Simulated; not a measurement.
# What other settings do to the phonons of VSe2 monolayer (1T)

Which inputs matter for the phonons of VSe2 monolayer (1T), and which break the run?

Calculated with an electronic-structure code; DFT PBEsol, scalar-relativistic, plane waves, PAW; PAW set soft_1.

## (1) The starting structure

The cell holds 3 atoms: 1 V and 2 Se. Cell: a = 3.263 Å, b = 3.263 Å, c = 29.927 Å, α = 90.0°, β = 90.0°, γ = 120.0°. It derives from VSe2. Vacuum lies along c.

## (2) Zone-centre response

The cell comes from relaxations at this level that are not shown. The zone centre comes first: it holds the modes that light can see, as far as symmetry allows. No field response is asked, since the mesh shows no gap.

Contents of input.yaml:

```yaml
crystal:
  lattice:
    - [3.263195474, 0.0, 0.0]
    - [-1.631597737, 2.826010178, 0.0]
    - [0.0, 0.0, 29.9272]
  atoms:
    - { symbol: V, position: [0.0, 0.0, 0.3341441899], spin: 0.38 }
    - { symbol: Se, position: [0.3333333333, 0.6666666667, 0.3868907976] }
    - { symbol: Se, position: [0.6666666667, 0.3333333333, 0.2813975822] }
  periodic: [true, true, false]
kpoints:
  mp_grid: { grid: [18, 18, 1] }
hamiltonian:
  xc: pbesol
  pseudopotentials: { kind: paw, paw: { folder: soft_1 }, xc_functional: pbe }
scf:
  occupations: { method: gaussian, width: 0.15 }
output:
  eigenvalues: true
  populations: true
magnetization:
  spin_polarized: true
phonons:
  method: dfpt
```

Command:

```sh
dft run input.yaml --threads 8 --pin off --max-ram 16384MiB --backend cpu --events-out ev --progress --plain --runs-dir out
```

Numbers of over 12 decimals in the logs are rounded to 6 here.

The program printed:

```text
Warning: crystal.symmetry: narrowed to the stabiliser of the run's FFT grids — unitary ops 12 → 6. A phonons.method: dfpt run fills in the rows of the dynamical matrix that it does not solve by its symmetry operations, which is exact only for operations that map its FFT grids onto themselves: filled in by any other, the frequencies could depend on the order in which like atoms are typed, or, by more than the grids' own error, on where the crystal sits among the grids' points. Excluded: 6 operations. The run can therefore solve more perturbations, solve them on more k-points, or both, and cost more. [rest of the remark cut]
Engine: dft, aarch64-unknown-linux-gnu
Pseudopotentials: kind: paw
Pseudopotential: V, paw, valence charge 13, recommended cutoff 420 eV (normal), soft_1/V.paw
Pseudopotential: Se, paw, valence charge 16, recommended cutoff 420 eV (normal), soft_1/Se.paw
Functional definition: PBEsol
  exchange = pbesol_x
  correlation = pbesol_c
Crystal: 3 atoms, lattice volume = 275.983 Å³
Basis set: ecut = 420 eV, 5513 PW (Γ), exchange–correlation on 48×48×432 points (8 copies of the dense FFT grid, shifted against one another)
Bands: 28, of which v1, the nominal top of the filled ones, is band 23 counted from 1 (22 counted from 0)
Symmetry: 12 space group operations
Space group: P-3m1 (ITA 164), of the structure as read, at distance tolerance 6.5e-5 Å
Magnetic group: BNS 164.85 (UNI 1315), of the structure as read, at distance tolerance 6.5e-5 Å
k-points: 37 of 324
Non-local potential: V, projectors of the file, l = 0: 3, l = 1: 2, l = 2: 3, l = 3: 1
Non-local potential: Se, projectors of the file, l = 0: 2, l = 1: 2, l = 2: 3, l = 3: 1
PAW form: soft (Blöchl's): semilocal exchange-correlation on the pseudo side does not see the compensation charge
PAW frozen core: V, regenerated for the run's functional, and the local potential with it (the file was generated under x = pbe(κ = 0.804, μ = 0.219515), c = pbe(β = 0.066725))
PAW frozen core: Se, regenerated for the run's functional, and the local potential with it (the file was generated under x = pbe(κ = 0.804, μ = 0.219515), c = pbe(β = 0.066725))
PAW one-centre angular grid: V, 590 points (default); XC on 64 Gauss nodes
PAW one-centre angular grid: Se, 590 points (default); XC on 64 Gauss nodes
Initial density: superposition of atomic densities (neutral atoms: chi_scale 0, normalization atom)
Starting moments: Σ|m| = 0.38 μB on 1 of 3 sites
Initial wavefunctions: pseudopotential atomic-orbital guess
Functional: x = pbesol(κ = 0.804, μ = 0.123457), c = pbesol(β = 0.046)
SCF 1 converged in 11 iterations: F = -13735.845654 eV  dr2 = 1.84e-10
  greatest PAW one-centre occupation: 1.000 electrons in one spin orbital (limit 2), on the Se atom at site 2 (counted from 0), in its partial waves of l = 2
a single point of the input's cell can leave the moments in the input for a lower state (scf.lower_state_search): this run first made a single point of its cell. This run's own SCFs start from the density of the state that the single point found, with the moments in the input. The single point stayed on the moments in the input.
k-points: 91 of 324 (irreducible under 2 space group operations, time reversal used)
Initial density: read from a saved state, or passed on in memory by an earlier SCF of this step, an earlier step, the calling program or the single point that the run made first
Stability of the state it starts from, as read at its close in the collinear treatment: not read negative (Ritz values of 1 − χ₀K, real part plus size of imaginary part, from 0.42 to 0.47, by its mixing steps under the symmetry group of the SCF that read it); its run was given moments
Starting moments: Σ|m| = 0.38 μB on 1 of 3 sites; this step starts from the density that it was given
iter 1 solved again at ethr=5.02e-7 eV; its pass at ethr=3.10e-3 eV (dr2=2.26e-4 eV) is discarded
SCF iter   1: F=—  HF=-13735.845657 eV  |F-HF|=—  |Δ(HF+E_count)|=         —  Δρ=1.30e-6 (↑1.30e-6 ↓1.23e-6)  dr2=1.32e-8  dr2_m=7.17e-11  M=0.378 μB ∫|m|=0.481 μB  β_m=0.65  ethr=5.02e-7  ⟨swp⟩=6.3  Hψ=47858  notcnv=0
eigensolver tolerance schedule: the retry pair's looser diagonalisation over-reported the residual by 17047.99 of it (diagonalisation noise at an unbounded share of the residual, at the tolerance the schedule requests for it); recorded, not acted on — ethr = c·dr2/N_el stays at c = 1.0e-1
preconditioner: auto → LDOS  [metal: Δε(μ)=0.090 eV  Ē_g=7.870 eV  σ=0.150 eV  W_gap=0.32  n_scr=14 (ndim 8)  ℏωp=9.2 eV  f_vac=0.769  D(μ)=1.88/eV (n_scr^D=10)]
spin=Collinear: LDOS preconditioning applied to the charge; magnetization (m = ρ↑ − ρ↓) channel mixes plain (no charge-response kernel on spin).
SCF iter   2: F=—  HF=-13735.845654 eV  |F-HF|=—  |Δ(HF+E_count)|=   2.87e-6  Δρ=1.12e-6 (↑1.09e-6 ↓1.12e-6)  dr2=1.53e-8  dr2_m=1.92e-11  M=0.378 μB ∫|m|=0.481 μB  β_m=0.30  ethr=2.94e-11  ⟨swp⟩=5.8  Hψ=17365  notcnv=0
SCF iter   3: F=—  HF=-13735.845654 eV  |F-HF|=—  |Δ(HF+E_count)|=  7.69e-10  Δρ=5.68e-7 (↑5.40e-7 ↓5.68e-7)  dr2=3.06e-9  dr2_m=1.01e-11  M=0.378 μB ∫|m|=0.481 μB  β_m=0.42  ethr=2.94e-11  ⟨swp⟩=2.2  Hψ=6735  notcnv=0
SCF iter   4: F=—  HF=-13735.845654 eV  |F-HF|=—  |Δ(HF+E_count)|=  2.66e-10  Δρ=3.45e-7 (↑3.21e-7 ↓3.45e-7)  dr2=9.89e-10  dr2_m=6.85e-12  M=0.378 μB ∫|m|=0.481 μB  β_m=0.71  ethr=6.81e-12  ⟨swp⟩=2.2  Hψ=6978  notcnv=0
SCF iter   5: F=—  HF=-13735.845654 eV  |F-HF|=—  |Δ(HF+E_count)|=  1.44e-10  Δρ=1.34e-7 (↑1.27e-7 ↓1.34e-7)  dr2=1.14e-10  dr2_m=1.66e-12  M=0.378 μB ∫|m|=0.481 μB  β_m=0.74  ethr=2.20e-12  ⟨swp⟩=2.7  Hψ=7759  notcnv=0
SCF iter   6: F=—  HF=-13735.845654 eV  |F-HF|=—  |Δ(HF+E_count)|=  2.91e-11  Δρ=1.00e-7 (↑9.66e-8 ↓1.00e-7)  dr2=7.40e-11  dr2_m=8.37e-13  M=0.378 μB ∫|m|=0.481 μB  β_m=0.87  ethr=1.00e-12  ⟨swp⟩=1.6  Hψ=5521  notcnv=0
SCF iter   7: F=-13735.845654 eV  HF=-13735.845654 eV  |F-HF|=2.55e-11  |Δ(HF+E_count)|=  6.18e-11  Δρ=9.77e-9 (↑9.23e-9 ↓9.77e-9)  dr2=7.94e-13  dr2_m=2.22e-14  M=0.378 μB ∫|m|=0.481 μB  ethr=1.00e-12  ⟨swp⟩=11.4  Hψ=33956  notcnv=0
SCF 2 converged in 7 iterations: F = -13735.845654 eV  dr2 = 7.94e-13
DFPT response loops at Γ: preconditioner auto → none (partly filled bands, converged f_vac=0.769); β = 0.30; Broyden in place of MSR1
SCF converged after 7 iterations
Magnetization: 0.3777 μB (22.6888 up, 22.3112 down)
Absolute magnetization: 0.4807 μB (∫|ρ↑−ρ↓|, with the PAW one-centre terms)
Spin contamination: 0.0072 ħ² per cell (⟨S²⟩ above its minimum at these occupations)
Per-site moments (μB) at R_I (Å): [(0.347652, 1.013888), (-0.016041, 1.013888), (-0.016041, 1.013888)]
Free energy (F): -13735.845654 eV
Harris-Foulkes:  -13735.845654 eV  (|F-HF|=2.55e-11)
Internal energy: -13735.824531 eV  (E = F + TS)
E sigma→0 (E₀):  -13735.835093 eV
Entropy (-TS):   -0.021123 eV (-7.041 meV/atom)
Fermi energy:    -5.008723 eV
--- Per-component energies (eV) ---
  E_band       = -1628.239783
  E_kinetic    = 518.562592
  E_local      = -122475.112656  (includes V_loc(G=0)·N_el)
  E_nonlocal   = -622.524823
  E_hartree    = 60934.145686
  E_xc         = -284.044116
  E_vxc        = -326.605553  (∫ρ·V_xc dr)
  E_paw        = -5271.848260  (= ΣΔE_a)
  E_vpaw       = -590.850908  (= ΣTr[D̂ρ^β])
  E_aug_tail   = 0.000287  (compensation charges beyond the density's cutoff)
  E_ewald      = 53462.830175
  E_core_change = 2.166583  (= ΣΔE_core)
  E_smearing   = -0.021123  (= −TS)
  E_closure    = -0.000000  (closes the sum)
  Σ components = -13735.845654   (vs F -13735.845654, Δ=0.00e0)
--- Band table (eV; the first three rows and the last of 182) ---
  k-point 0 ↑: bands = [... 19 lower, -7.2522, -5.2230, -5.2077, -5.2077, -3.8593, -3.8593, -1.4545, -1.4545, ... 1 higher]
  k-point 1 ↑: bands = [... 19 lower, -6.9267, -5.3789, -5.2998, -5.2254, -3.9661, -3.8081, -1.7168 (-1.7168°), -1.5072, ... 1 higher]
  k-point 2 ↑: bands = [... 19 lower, -6.6934, -5.9123, -5.5130, -5.2518, -4.1071, -3.7172, -2.2583, -1.6321, ... 1 higher]
  k-point 90 ↓: bands = [... 19 lower, -8.1039, -8.0305, -7.3186, -4.3337, -4.0454, -3.4932, -2.9227, -1.6494, ... 1 higher]
  ° read free of the cell's end (the report's vacuum.weakly_bound_levels)
--- Phonons (Γ-DFPT): 6 representative perturbations + reference, on 91 of 324 k-points (Σ response iterations 22) ---
  ASR residual: 2.560e-5 → 0.000e0 eV/Å²; symmetrization residual: 1.413e-5 eV/Å²
  The last average, over the group as it would stand without the narrowing to the FFT grids, took up to 8.938e-6 eV/Å² of the zone centre's force constants
  ASR residual per site (eV/Å²): 1.54e-5 6.90e-6 2.56e-5
  Γ frequencies (cm⁻¹): 0.00 0.00 0.00 144.59 144.59 212.66 212.66 212.76 367.54
  non-analytic LO–TO correction: not included (Born effective charges unavailable; polar crystals: no LO–TO splitting at Γ)
--- Löwdin populations: 3 sites ---
  site symbol       q [e]    m [muB]
     0      V     12.4053     0.4266
     1     Se     16.1921    -0.0268
     2     Se     16.1921    -0.0268
  spilling = 0.004677 (of n_electrons = 45.000000)
```

Elapsed: 1.8 min, on 8 threads of Arm Neoverse V2, shared host; peak memory 3.6 GiB; 13 min of CPU time.

Reading the cycles: dr2 is the Hartree energy of the density residual (eV), the measure of convergence; HF is the Harris–Foulkes estimate of the energy, which meets the free energy F at convergence.

This step gave:

```
magnetization                                           : 0.3777 μB
absolute magnetization                                  : 0.4807 μB
site moments                                            : 0.3477, -0.01604, -0.01604 μB
gap on the k-mesh                                       : 0 eV
sum-rule residual before enforcement                    : 2.56e-5 eV/Å²
point group                                             : -3m
area per atom                                           : 3.074 Å²
highest optical mode at the zone centre (no LO-TO term) : 367.5 cm⁻¹
lowest optical zone-centre mode                         : 144.6 cm⁻¹
```

Patterns of degenerate modes are one choice out of their space. The modes at Γ (shares of kinetic energy by element, %):

| mode | frequency (cm⁻¹) | symmetry | V % | Se % |
| --- | --- | --- | --- | --- |
| 1 | 0.0 | acoustic | 24 | 76 |
| 2 | 0.0 | acoustic | 24 | 76 |
| 3 | 0.0 | acoustic | 24 | 76 |
| 4 | 144.6 | Eg | 0 | 100 |
| 5 | 144.6 | Eg | 0 | 100 |
| 6 | 212.7 | Eu | 76 | 24 |
| 7 | 212.7 | Eu | 76 | 24 |
| 8 | 212.8 | A1g | 0 | 100 |
| 9 | 367.5 | A2u | 76 | 24 |

Displacements in mode 4 (144.6 cm⁻¹), the largest set to 1:
```
V1   0.00  0.00  0.00
Se2  0.00 -1.00  0.00
Se3  0.00  1.00  0.00
```

Displacements in mode 9 (367.5 cm⁻¹), the largest set to 1:
```
V1   0.00  0.00  1.00
Se2  0.00  0.00 -0.32
Se3  0.00  0.00 -0.32
```

Before it was imposed, the acoustic sum rule was missed by 2.6e-5 eV/Å². Small misses are needed for a sound result but don't prove that mesh and cutoff are converged. The lowest optical mode is real, 145 cm⁻¹.

## (3) The dispersion

Stability and thermal properties need the whole zone. Linear response on a 4×4×1 q mesh gives force constants as far as a supercell of that size would.

input.yaml: that of step 2 with these lines changed.

```diff
@@ -11,3 +11,3 @@
 kpoints:
-  mp_grid: { grid: [18, 18, 1] }
+  mp_grid: { grid: [20, 20, 1] }
 hamiltonian:
@@ -24 +24,10 @@
   method: dfpt
+  qmesh: [4, 4, 1]
+  temperatures: { t_max: 1000, t_step: 50 }
+  qpath:
+    path:
+      - [0.0, 0.0, 0.0]
+      - [0.5, 0.0, 0.0]
+      - [0.33333333, 0.33333333, 0.0]
+      - [0.0, 0.0, 0.0]
+    npoints: 10
```

The program printed:

```text
[...]
Crystal: 3 atoms, lattice volume = 275.983 Å³
Basis set: ecut = 420 eV, 5513 PW (Γ), exchange–correlation on 48×48×432 points (8 copies of the dense FFT grid, shifted against one another)
Bands: 28, of which v1, the nominal top of the filled ones, is band 23 counted from 1 (22 counted from 0)
Symmetry: 12 space group operations
[...]
k-points: 44 of 400
[...]
Starting moments: Σ|m| = 0.38 μB on 1 of 3 sites
[...]
SCF 1 converged in 11 iterations: F = -13735.845411 eV  dr2 = 5.23e-10
[...]
k-points: 44 of 400 (irreducible under 6 space group operations, time reversal used)
[...]
SCF iter   6: F=-13735.845411 eV  HF=-13735.845411 eV  |F-HF|=6.37e-11  |Δ(HF+E_count)|=  9.82e-11  Δρ=2.53e-8 (↑2.53e-8 ↓2.46e-8)  dr2=8.20e-12  dr2_m=1.74e-13  M=0.373 μB ∫|m|=0.476 μB  ethr=1.00e-12  ⟨swp⟩=12.3  Hψ=16251  notcnv=0
SCF 2 converged in 6 iterations: F = -13735.845411 eV  dr2 = 8.20e-12
phonons: the bands overlap, so this run is a metal and interpolates without the dipole-dipole term. If the crystal is really an insulator or semiconductor, its LO-TO splitting is missing
NSCF: frozen V_eff on 44 k-points
WARN: eigensolver did not converge (σ=↑ k=0): 1 band(s) unlocked after 2 eigensolves, warm-restarted (20 sweeps on the last) at ethr=1.23e-12 eV (storage-precision floor; scheduled 1.00e-12 eV) (lowest unlocked band 27, counted from 0; max residual 2.60e-5 eV among the unlocked bands, 2.60e-5 eV over every band; other slots of this pass that fall short are told together in one closing line; warning suppressed until the next SCF loop or pass starts)
WARN: eigensolver did not converge in 64 slots of this pass, the one above among them; of largest residual over every band (σ=↑ k=34): 1 band(s) unlocked (lowest unlocked band 27, counted from 0; max residual 1.04e-2 eV among the unlocked bands, 1.04e-2 eV over every band); of lowest unlocked band (σ=↑ k=0): band 27
[...]
DFPT response loops at q = (0, 0, 0) (fractional): preconditioner auto → none (partly filled bands, converged f_vac=0.769); β = 0.30; Broyden in place of MSR1
[...]
SCF converged after 6 iterations
Magnetization: 0.3728 μB (22.6864 up, 22.3136 down)
Absolute magnetization: 0.4758 μB (∫|ρ↑−ρ↓|, with the PAW one-centre terms)
[...]
Per-site moments (μB) at R_I (Å): [(0.343800, 1.013888), (-0.016071, 1.013888), (-0.016071, 1.013888)]
Free energy (F): -13735.845411 eV
[...]
Internal energy: -13735.822939 eV  (E = F + TS)
E sigma→0 (E₀):  -13735.834175 eV
Entropy (-TS):   -0.022472 eV (-7.491 meV/atom)
Fermi energy:    -5.009218 eV
[...]
--- Band table (eV; the first three rows and the last of 88) ---
  k-point 0 ↑: bands = [... 19 lower, -7.2522, -5.2213, -5.2058, -5.2058, -3.8594, -3.8594, -1.4541, -1.4541, ... 1 higher]
  k-point 1 ↑: bands = [... 19 lower, -6.9561, -5.3445, -5.2816, -5.2223, -3.9491, -3.8167, -1.6709 (-1.6709°), -1.4972, ... 1 higher]
  k-point 2 ↑: bands = [... 19 lower, -6.7277, -5.7780, -5.4644, -5.2424, -4.0864, -3.7331, -2.1458, -1.6042, ... 1 higher]
  k-point 43 ↓: bands = [... 19 lower, -8.4746, -7.7669, -7.7265, -4.0442, -3.8721, -3.7878, -2.4727, -2.1404, ... 1 higher]
  ° read free of the cell's end (the report's vacuum.weakly_bound_levels)
--- Phonons (Γ-DFPT): 6 representative perturbations + reference (Σ response iterations 21) ---
  ASR residual: 9.170e-5 → 0.000e0 eV/Å²; symmetrization residual: 8.427e-6 eV/Å²
[...]
ASR residual per site (eV/Å²): 9.17e-5 7.41e-5 8.03e-5
  Γ frequencies (cm⁻¹): 0.00 0.00 0.00 144.35 144.35 212.75 213.05 213.05 367.40
--- Phonons (arbitrary-q DFPT): 4 irreducible q on the 4×4×1 mesh ---
  q = [0.0000, 0.0000, 0.0000] (star 1, of the zone-centre solve; hermiticity 8.82e-7, symmetrization 2.75e-12, taken by the last average 1.07e-7): -0.00 -0.00 -0.00 144.35 144.35 212.75 213.05 213.05 367.40
  q = [0.0000, 0.2500, 0.0000] (star 6, 9 solved perturbations on 210 of 400 k-point pairs; hermiticity 1.34e-6, symmetrization 1.05e-11, taken by the last average 1.92e-7): 16.77 58.05 63.75 147.89 170.04 170.70 176.69 235.57 333.73
[...]
q = [0.2500, 0.2500, 0.0000] (star 6, 6 solved perturbations in 1830 linear systems a pass and spin channel, the states on 400 of 400 k-point pairs; hermiticity 1.39e-6, symmetrization 5.00e-11, taken by the last average 1.67e-6): 91.11 110.00 120.50 173.46 175.19 195.57 219.67 263.64 283.63
  sum rule: each row above includes the acoustic sum rule's correction from the zone centre's row sums; it moved no ω² by more than (0.70 cm⁻¹)²
  mesh force constants: q→R imaginary residual 4.32e-18; ASR residual 9.170e-5 → 0.000e0 eV/Å²; symmetrization residual 1.066e-14 eV/Å²
  interpolated dispersion: 31 rows × 9 modes
  density of states and harmonic sums: on the 24×24×1 q-mesh, interpolated from the force constants of a 4×4×1 supercell (no non-analytic term)
  largest difference from the sums on the solved wave vectors: F 3.94e-2 eV, S 5.51e-5 and C_V 1.57e-5 eV/K
  zero-point energy: 0.094754 eV/cell   skipped modes (ω ≤ 0): 3   left out of the sums: 5.79e-4 of the cell's modes: C_V's classical limit lies that fraction below 3 k_B per atom; for a crystal, a wire or a layer, F and S can be off by more, and a phonons.interpolated_qmesh denser along its periods is the remedy for the sampling
--- Löwdin populations: 3 sites ---
  site symbol       q [e]    m [muB]
     0      V     12.4053     0.4219
     1     Se     16.1921    -0.0268
     2     Se     16.1921    -0.0268
  spilling = 0.004678 (of n_electrons = 45.000000)
```

The job ended after 16 min (8 threads; peak memory 9.3 GiB; 2 h of CPU time).

This step gave:

```yaml
magnetization: 0.3728 μB
absolute_magnetization: 0.4758 μB
site_moments: 0.3438, -0.01607, -0.01607 μB
sum_rule_residual_before_enforcement: 9.17e-5 eV/Å²
lowest_frequency_on_the_path: 0 cm⁻¹
highest_frequency_on_the_path_or_at_a_solved_wavevector: 367.4 cm⁻¹
mean_frequency: 169.9 cm⁻¹
highest_optical_mode_at_the_zone_centre_no_lo_to_term: 367.4 cm⁻¹
lowest_optical_zone_centre_mode: 144.3 cm⁻¹
lowest_mode_on_the_q_mesh_acoustic_modes_at_gamma_apart: 16.77 cm⁻¹
zero_point_energy_per_atom: 31.58 meV
heat_capacity_at_300_k: 23.36 J/(mol atoms K)
vibrational_entropy_at_300_k: 34.63 J/(mol atoms K)
```

Frequencies (cm⁻¹) solved at each irreducible wavevector; negative means imaginary. Frequencies by wavevector, by row:

| q in reciprocal lattice units | star | mode 1 | mode 2 | mode 3 | mode 4 | mode 5 | mode 6 | mode 7 | mode 8 | mode 9 |
| --- | --- | --- | --- | --- | --- | --- | --- | --- | --- | --- |
| 0 0 0 | 1 | 0 | 0 | 0 | 144.3 | 144.3 | 212.8 | 213.1 | 213.1 | 367.4 |
| 0 0.25 0 | 6 | 16.8 | 58 | 63.8 | 147.9 | 170 | 170.7 | 176.7 | 235.6 | 333.7 |
| 0 -0.5 0 | 3 | 119.3 | 124.2 | 136.6 | 157.8 | 171.9 | 187.2 | 205.7 | 251.1 | 305 |
| 0.25 0.25 0 | 6 | 91.1 | 110 | 120.5 | 173.5 | 175.2 | 195.6 | 219.7 | 263.6 | 283.6 |

Symmetry leaves 4 wavevectors to solve. The lowest mode among them, the acoustic zeros apart, lies at q = (0, 0.25, 0) and is real, 16.8 cm⁻¹.

(Part 1 of 2 ends here.)

[Logs are printed without paths, hosts, clocks, repeated set-up lines and the standing remarks that a program may print on its own settings, such as how far it seeks lower states.]

[Hosts, paths, dates, database ids (printed as entryN), source tags and the programs' standing remarks are cut or masked in the printed files.]
